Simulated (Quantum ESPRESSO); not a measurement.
# Ag: work function by face, part 2 of 5

Aim: the work function of the low-index faces of Ag, their order, and how far the functional matters.

Quantum ESPRESSO 7.5; plane-wave DFT, PBE, PseudoDojo norm-conserving pseudopotentials.

So far. Step 2 (Relaxation with pw.x of (111), PBE): The relaxation lowers the energy by 3 meV an atom. On the free atoms the largest force ends at 0.016 eV/Å.

## 3. SCF with pw.x of (111), PBE

Both faces of the slab are alike, so a plain periodic cell serves and symmetry is kept.

Level of this step: plane-wave DFT, PBE, PseudoDojo norm-conserving pseudopotentials (Quantum ESPRESSO 7.5).

Input file 111.pbe.in:

```
&control
  prefix = '111.pbe'
  outdir = './out'
  pseudo_dir = './pseudo'
  calculation = 'scf'
  tprnfor = .true.
/
&system
  ibrav = 0
  nat = 5
  ntyp = 1
  ecutwfc = 74
  ecutrho = 296
  occupations = 'smearing'
  smearing = 'mv'
  degauss = 0.02
/
&electrons
  conv_thr = 1e-07
  mixing_beta = 0.4
  electron_maxstep = 120
  mixing_mode = 'local-TF'
/
ATOMIC_SPECIES
  Ag  107.8682  Ag.dojo-sr-pbe-0.4.1-standard.upf
CELL_PARAMETERS angstrom
  2.89206673505298 0.00000000000000 0.00000000000000
  1.44603336752649 2.50460326199580 0.00000000000000
  0.00000000000000 0.00000000000000 25.44545040394228
ATOMIC_POSITIONS crystal
  Ag  0.666666666700 0.666666666700 0.309644946000
  Ag  0.000000000000 0.000000000000 0.405455511500
  Ag  0.333333333300 0.333333333300 0.500000000000
  Ag  0.666666666700 0.666666666700 0.594544488500
  Ag  0.000000000000 0.000000000000 0.690355054000
K_POINTS automatic
  12 12 1 0 0 0
```

Launch:

```bash
$ OMP_NUM_THREADS=1 mpirun -n 4 pw.x -nk 4 -in 111.pbe.in > 111.pbe.out
```

The program printed:

```text
[banner, memory and clock lines left out]
Program PWSCF v.7.5 starts
[citation notice left out]

[...]
Message from routine setup:
[...]
bravais-lattice index     =            0
     lattice parameter (alat)  =       5.4652  a.u.
     unit-cell volume          =    1243.8099 (a.u.)^3
     number of atoms/cell      =            5
     number of atomic types    =            1
     number of electrons       =        95.00
     number of Kohn-Sham states=           58
     kinetic-energy cutoff     =      74.0000  Ry
     charge density cutoff     =     296.0000  Ry
     scf convergence threshold =      1.0E-07
     mixing beta               =       0.4000
     number of iterations used =            8  local-TF  mixing
     Exchange-correlation= PBE
                           (   1   4   3   4   0   0   0)

[...]
PseudoPot. # 1 for Ag read from file:
     ./pseudo/Ag.dojo-sr-pbe-0.4.1-standard.upf
     Pseudo is Norm-conserving + core correction, Zval = 19.0
     Generated using ONCVPSP code by D. R. Hamann
     Using radial grid of 1538 points,  6 beta functions with:
                l(1) =   0
                l(2) =   0
                l(3) =   1
                l(4) =   1
                l(5) =   2
                l(6) =   2

     atomic species   valence    mass     pseudopotential
     Ag               19.00   107.86820     Ag( 1.00)

     12 Sym. Ops., with inversion, found ( 6 have fractional translation)

[...]
number of k points=    19  Marzari-Vanderbilt smearing, width (Ry)=  0.0200
[...]
Dense  grid:   106685 G-vectors     FFT dimensions: (  30,  30, 270)

     Initial potential from superposition of free atoms

     starting charge      94.9977, renormalised to      95.0000

     negative rho (up, down):  7.905E-06 0.000E+00
     Starting wfcs are   50 randomized atomic wfcs +    8 random wfcs

     per-process dynamical memory:   137.0 Mb

     Self-consistent Calculation

     iteration #  1     ecut=    74.00 Ry     beta= 0.40
     Davidson diagonalization with overlap
     ethr =  1.00E-02,  avg # of iterations =  6.7

     Threshold (ethr) on eigenvalues was too large:
     Diagonalizing with lowered threshold

     Davidson diagonalization with overlap
     ethr =  2.78E-04,  avg # of iterations =  1.9

     negative rho (up, down):  2.118E-06 0.000E+00

     total energy              =   -1550.14355956 Ry
     estimated scf accuracy    <       0.27257629 Ry

     iteration #  2     ecut=    74.00 Ry     beta= 0.40
[...]
total energy              =   -1550.11682658 Ry
     estimated scf accuracy    <       0.08811005 Ry

     iteration #  3     ecut=    74.00 Ry     beta= 0.40
[...]
total energy              =   -1550.13174856 Ry
     estimated scf accuracy    <       0.00412390 Ry

     iteration #  4     ecut=    74.00 Ry     beta= 0.40
[...]
total energy              =   -1550.13189210 Ry
     estimated scf accuracy    <       0.00061128 Ry

     iteration #  5     ecut=    74.00 Ry     beta= 0.40
[...]
total energy              =   -1550.13187986 Ry
     estimated scf accuracy    <       0.00011350 Ry

     iteration #  6     ecut=    74.00 Ry     beta= 0.40
[...]
total energy              =   -1550.13188926 Ry
     estimated scf accuracy    <       0.00006149 Ry

     iteration #  7     ecut=    74.00 Ry     beta= 0.40
[...]
total energy              =   -1550.13189704 Ry
     estimated scf accuracy    <       0.00001664 Ry

     iteration #  8     ecut=    74.00 Ry     beta= 0.40
[...]
total energy              =   -1550.13190039 Ry
     estimated scf accuracy    <       0.00000573 Ry

     iteration #  9     ecut=    74.00 Ry     beta= 0.40
[...]
total energy              =   -1550.13190370 Ry
     estimated scf accuracy    <       0.00000152 Ry

     iteration # 10     ecut=    74.00 Ry     beta= 0.40
[...]
total energy              =   -1550.13190404 Ry
     estimated scf accuracy    <       0.00000019 Ry

     iteration # 11     ecut=    74.00 Ry     beta= 0.40
[...]
End of self-consistent calculation

          k = 0.0000 0.0000 0.0000 ( 13385 PWs)   bands (ev):

   -86.2933 -86.2931 -86.1990 -86.0690 -86.0689 -49.7882 -49.7642 -49.7105
   -49.7105 -49.7100 -49.7100 -49.6634 -49.6031 -49.6031 -49.5197 -49.5194
   -49.4923 -49.4923 -49.4923 -49.4923  -1.6835  -1.0551  -0.5474  -0.3711
    -0.3624   0.8788   0.9193   0.9894   0.9894   1.0723   1.0723   1.1134
     1.1134   1.2905   1.2905   1.3108   1.3108   1.4738   1.9852   1.9852
     2.0412   2.0412   2.2952   2.2952   2.5048   2.5048   2.6675   2.6675
     2.8765   4.9001   5.7703   9.5364  10.0474  10.3638  11.6367  12.0617
    14.1718  14.2695

          k = 0.0000 0.0962 0.0000 ( 13425 PWs)   bands (ev):

   -86.2925 -86.2924 -86.1983 -86.0682 -86.0682 -49.7861 -49.7634 -49.7191
   -49.7187 -49.7126 -49.7121 -49.6628 -49.6111 -49.6052 -49.5189 -49.5187
   -49.5005 -49.5005 -49.4944 -49.4944  -1.4942  -0.8730  -0.4166  -0.2269
    -0.2111   0.8266   0.8770   0.9433   1.0210   1.0815   1.1127   1.1661
     1.1909   1.1911   1.2711   1.3751   1.3765   1.4062   1.9092   1.9151
     1.9711   2.0520   2.1346   2.2922   2.3583   2.4942   2.5039   2.6729
     3.3799   5.1848   6.1759   9.6666  10.2121  10.5071  11.8013  12.2119
    14.3277  14.4305

[...]
the Fermi energy is     5.6439 ev

!    total energy              =   -1550.13190415 Ry
     estimated scf accuracy    <       0.00000003 Ry
     smearing contrib. (-TS)   =       0.00001753 Ry
     internal energy E=F+TS    =   -1550.13192168 Ry

     The total energy is F=E-TS. E is the sum of the following terms:
     one-electron contribution =  -10567.83871908 Ry
     hartree contribution      =    5297.46321512 Ry
     xc contribution           =    -231.52665883 Ry
     ewald contribution        =    3951.77024110 Ry

     convergence has been achieved in  11 iterations

     Forces acting on atoms (cartesian axes, Ry/au):

     atom    1 type  1   force =     0.00000000    0.00000000    0.00092483
     atom    2 type  1   force =    -0.00000000   -0.00000000   -0.00035407
     atom    3 type  1   force =     0.00000000    0.00000000    0.00000000
     atom    4 type  1   force =     0.00000000    0.00000000    0.00035407
     atom    5 type  1   force =    -0.00000000   -0.00000000   -0.00092483

     Total force =     0.001400     Total SCF correction =     0.000761
     SCF correction compared to forces is large: reduce conv_thr to get better values

[...]
```

The job ended after 71 s (4 MPI ranks of Arm Neoverse V2, shared host; peak memory 0.87 GiB; 4.8 min of CPU time).

Numbers from this step:

* free energy: -21090.6190 eV
* Fermi energy: 5.644 eV

## 4. Potential by pp.x of (111)

plot_num = 11 writes the bare and Hartree potential. It leaves out exchange and correlation, which fade slowly, so it flattens close to the surface.

Input file 111.pbe.pot.in:

```
&inputpp
  prefix = '111.pbe'
  outdir = './out'
  filplot = '111.pbe.pot.dat'
  plot_num = 11
/
```

Launch:

```bash
$ OMP_NUM_THREADS=1 mpirun -n 4 pp.x -in 111.pbe.pot.in > 111.pbe.pot.out
```

The program printed:

```text
[banner, memory and clock lines left out]
Program POST-PROC v.7.5 starts

          URL

     ./out/111.pbe.save/

     IMPORTANT: XC functional enforced from input :
     Exchange-correlation= PBE
                           (   1   4   3   4   0   0   0)
     Any further DFT definition will be discarded
     Please, verify this is what you really want

     Calling punch_plot, plot_num =  11
     Writing data to file  111.pbe.pot.dat
     Message from routine chdens:
     namelist plot not found or invalid, exiting
```

Elapsed: 0.72 s, on 4 MPI ranks; peak memory 0.09 GiB; 2.5 s of CPU time.

This step gave:

```
work function of the upper face                                       : 4.520 eV
slope of the potential above                                          : 2.37e-4 eV/Å
upper vacuum line continued to the top atoms, over the Fermi level    : 4.519 eV
work function of the lower face                                       : 4.520 eV
slope of the potential below                                          : -1.72e-4 eV/Å
lower vacuum line continued to the bottom atoms, over the Fermi level : 4.519 eV
```

The potential energy, planar mean oscillates, so the rows of the table below give means over windows of 2.45 Å about each position, cut where the curve ends. Its maxima inside the range that stand out by 2 % of the span (Å: eV): 9.0: 1.14, 11.5: 1.07, 13.9: 1.07, 16.4: 1.14. Its minima: 7.9: -28.9, 10.3: -29.0, 12.7: -29.1, 15.2: -29.0, 17.5: -28.9.

Electrostatic potential energy of an electron; zero at the Fermi level. Table of potential energy, planar mean by z; means over each step:

```tsv
z (Å)	potential energy, planar mean (eV)
1.23	4.52
3.68	4.52
6.12	2.53
8.58	-10.3
11.03	-10.6
13.47	-10.5
15.93	-10.4
18.38	-7.78
20.83	4.48
23.28	4.52
```

## 5. SCF with pw.x of (111), PBEsol

The same atoms under a second functional.

Level of this step: plane-wave DFT, PBEsol, PseudoDojo norm-conserving pseudopotentials (Quantum ESPRESSO 7.5).

111.pbesol.in, as its differences from the input of step 3:

```diff
@@ -1,3 +1,3 @@
 &control
-  prefix = '111.pbe'
+  prefix = '111.pbesol'
   outdir = './out'
@@ -24,3 +24,3 @@
 ATOMIC_SPECIES
-  Ag  107.8682  Ag.dojo-sr-pbe-0.4.1-standard.upf
+  Ag  107.8682  Ag.dojo-sr-pbesol-0.4.1-standard.upf
 CELL_PARAMETERS angstrom
```

Launch:

```bash
$ OMP_NUM_THREADS=1 mpirun -n 4 pw.x -nk 4 -in 111.pbesol.in > 111.pbesol.out
```

The program printed:

```text
[banner, memory and clock lines left out]
Program PWSCF v.7.5 starts
[...]
Message from routine setup:
[...]
number of electrons       =        95.00
     number of Kohn-Sham states=           58
     kinetic-energy cutoff     =      74.0000  Ry
     charge density cutoff     =     296.0000  Ry
[...]
number of k points=    19  Marzari-Vanderbilt smearing, width (Ry)=  0.0200
[...]
Dense  grid:   106685 G-vectors     FFT dimensions: (  30,  30, 270)
[...]
negative rho (up, down):  7.933E-06 0.000E+00
     Starting wfcs are   50 randomized atomic wfcs +    8 random wfcs
[...]
negative rho (up, down):  6.695E-06 0.000E+00
[...]
estimated scf accuracy    <       0.32229352 Ry
[...]
negative rho (up, down):  1.333E-08 0.000E+00
[...]
estimated scf accuracy    <       0.09948354 Ry
[...]
estimated scf accuracy    <       0.00513914 Ry
[...]
estimated scf accuracy    <       0.00072963 Ry
[...]
estimated scf accuracy    <       0.00010323 Ry
[...]
estimated scf accuracy    <       0.00006014 Ry
[...]
estimated scf accuracy    <       0.00001868 Ry
[...]
estimated scf accuracy    <       0.00000921 Ry
[...]
estimated scf accuracy    <       0.00000197 Ry
[...]
estimated scf accuracy    <       0.00000026 Ry
[...]
the Fermi energy is     5.4698 ev
!    total energy              =   -1548.90022490 Ry
     estimated scf accuracy    <       0.00000003 Ry
     smearing contrib. (-TS)   =      -0.00006113 Ry
     internal energy E=F+TS    =   -1548.90016377 Ry
[...]
one-electron contribution =  -10567.46912005 Ry
     hartree contribution      =    5296.65851152 Ry
     xc contribution           =    -229.85979634 Ry
     ewald contribution        =    3951.77024110 Ry
     convergence has been achieved in  11 iterations
[...]
Total force =     0.017776     Total SCF correction =     0.001091
[...]
```

Elapsed: 71 s, on 4 MPI ranks; peak memory 0.88 GiB; 4.7 min of CPU time.

This step gave:

- free energy: -21073.8611 eV
- Fermi energy: 5.470 eV

## 6. Electrostatic potential of (111)

Input file 111.pbesol.pot.in:

```
&inputpp
  prefix = '111.pbesol'
  outdir = './out'
  filplot = '111.pbesol.pot.dat'
  plot_num = 11
/
```

Launch:

```bash
$ OMP_NUM_THREADS=1 mpirun -n 4 pp.x -in 111.pbesol.pot.in > 111.pbesol.pot.out
```

Elapsed: 0.71 s, on 4 MPI ranks; peak memory 0.11 GiB.

Numbers from this step:

```
work function of the upper face                                       : 4.656 eV
slope of the potential above                                          : 1.95e-4 eV/Å
upper vacuum line continued to the top atoms, over the Fermi level    : 4.655 eV
work function of the lower face                                       : 4.656 eV
slope of the potential below                                          : -1.42e-4 eV/Å
lower vacuum line continued to the bottom atoms, over the Fermi level : 4.655 eV
```

On (111) the work function under PBEsol lies +0.14 eV from PBE's.

(Part 2 of 5 ends here.)

[Logs are printed without paths, hosts, clocks, repeated set-up lines and the standing remarks that a program may print on its own settings, such as how far it seeks lower states.]

[Hosts, paths, dates, database ids (printed as entryN), source tags and the programs' standing remarks are cut or masked in the printed files.]

[Maps of the electrostatic potential energy from the unnamed code leave out the sawtooth potential of an applied field or a dipole correction, so their vacuum need not be flat; planar profiles and work functions include it.]
